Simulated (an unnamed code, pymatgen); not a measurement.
# Al₂Tl: calculated diffraction lines

Space group Cmmm (no. 65), a = 4.0146 Å, b = 17.3475 Å, c = 4.0369 Å.

| site | atom | x | y | z |
| --- | --- | --- | --- | --- |
| 4i | Tl | 0 | 0.6696 | 0 |
| 2a | Al | 0 | 0 | 0 |
| 2c | Al | 1/2 | 0 | 1/2 |
| 4j | Al | 0 | 0.8935 | 1/2 |

The structure is made up (other elements in a known structure type) and was relaxed with DFT (r2SCAN) in that symmetry; it need not be stable.

Give the powder pattern for neutrons of λ = 1.5402 Å, 2θ from 10° to 55° (lines of intensity 0.5 or more; no thermal factor).

| 2θ (°) | d (Å) | I | hkl |
| --- | --- | --- | --- |
| 20.456 | 4.3369 | 4.5 | 040 |
| 21.995 | 4.0369 | 9.2 | 001 |
| 22.711 | 3.9112 | 1.4 | 110 |
| 24.293 | 3.6599 | 16.0 | 021 |
| 27.009 | 3.2978 | 23.4 | 130 |
| 30.895 | 2.8913 | 16.8 | 060 |
| 31.823 | 2.8090 | 7.9 | 111 |
| 34.119 | 2.6250 | 20.1 | 150 |
| 35.100 | 2.5539 | 100.0 | 131 |
| 38.249 | 2.3506 | 27.4 | 061 |
| 40.967 | 2.2007 | 1.3 | 151 |
| 42.838 | 2.1088 | 2.3 | 170 |
| 44.858 | 2.0184 | 21.2 | 002 |
| 45.120 | 2.0073 | 21.0 | 200 |
| 47.548 | 1.9103 | 8.8 | 081 |
| 49.774 | 1.8299 | 1.7 | 042 |
| 50.017 | 1.8216 | 1.7 | 240 |
| 50.740 | 1.7974 | 4.0 | 201 |
| 50.852 | 1.7937 | 0.7 | 112 |
| 51.897 | 1.7600 | 8.0 | 221 |
| 52.616 | 1.7376 | 18.9 | 190 |
| 52.709 | 1.7348 | 0.9 | 0 10 0 |
| 53.145 | 1.7216 | 13.8 | 132 |

The strongest lines are 131 at 35.10°, 061 at 38.25° and 130 at 27.01°. Calculated with pymatgen: kinematic powder neutron diffraction, constant wavelength, bound coherent scattering lengths of natural elements, Lorentz factor 1/(sin² θ cos θ), nuclear scattering alone.

Intensity goes as |F|² × multiplicity × Lorentz factor, with F = Σ b exp(−B s²) × Σ exp 2πi(hx + ky + lz) over the elements, s = sin θ/λ (b in fm):

| hkl | s (Å⁻¹) | Tl: b·T × phase sum | Al: b·T × phase sum | abs F | m | L | I |
| --- | --- | --- | --- | --- | --- | --- | --- |
| 131 | 0.196 | 8.78 × (3.99) | 3.45 × (5.69) | 54.7 | 8 | 11.5 | 100.0 |
| 130 | 0.152 | 8.78 × (3.99) | 3.45 × (-1.69) | 29.2 | 4 | 18.9 | 23.4 |
| 002 | 0.248 | 8.78 × (4.00) | 3.45 × (8.00) | 62.7 | 2 | 7.4 | 21.2 |

For 131, |F| is 87 % of what all atoms in phase would give; for 130 it is 47 %.

Wall times of the underlying runs (Al2Tl), all on 4 threads of Intel Xeon Platinum 8581C at 2.30GHz (Emerald Rapids), shared host:

| program | run | level | atoms | k-mesh | cutoff | wall time |
| --- | --- | --- | --- | --- | --- | --- |
| pymatgen | neutron powder pattern | – | – | – | – | 0.96 s |
| unnamed code | cell relaxation | r2SCAN | 6 | 7×7×6 | 500 eV | 65 s |

[A formula made up here can match a known compound.]
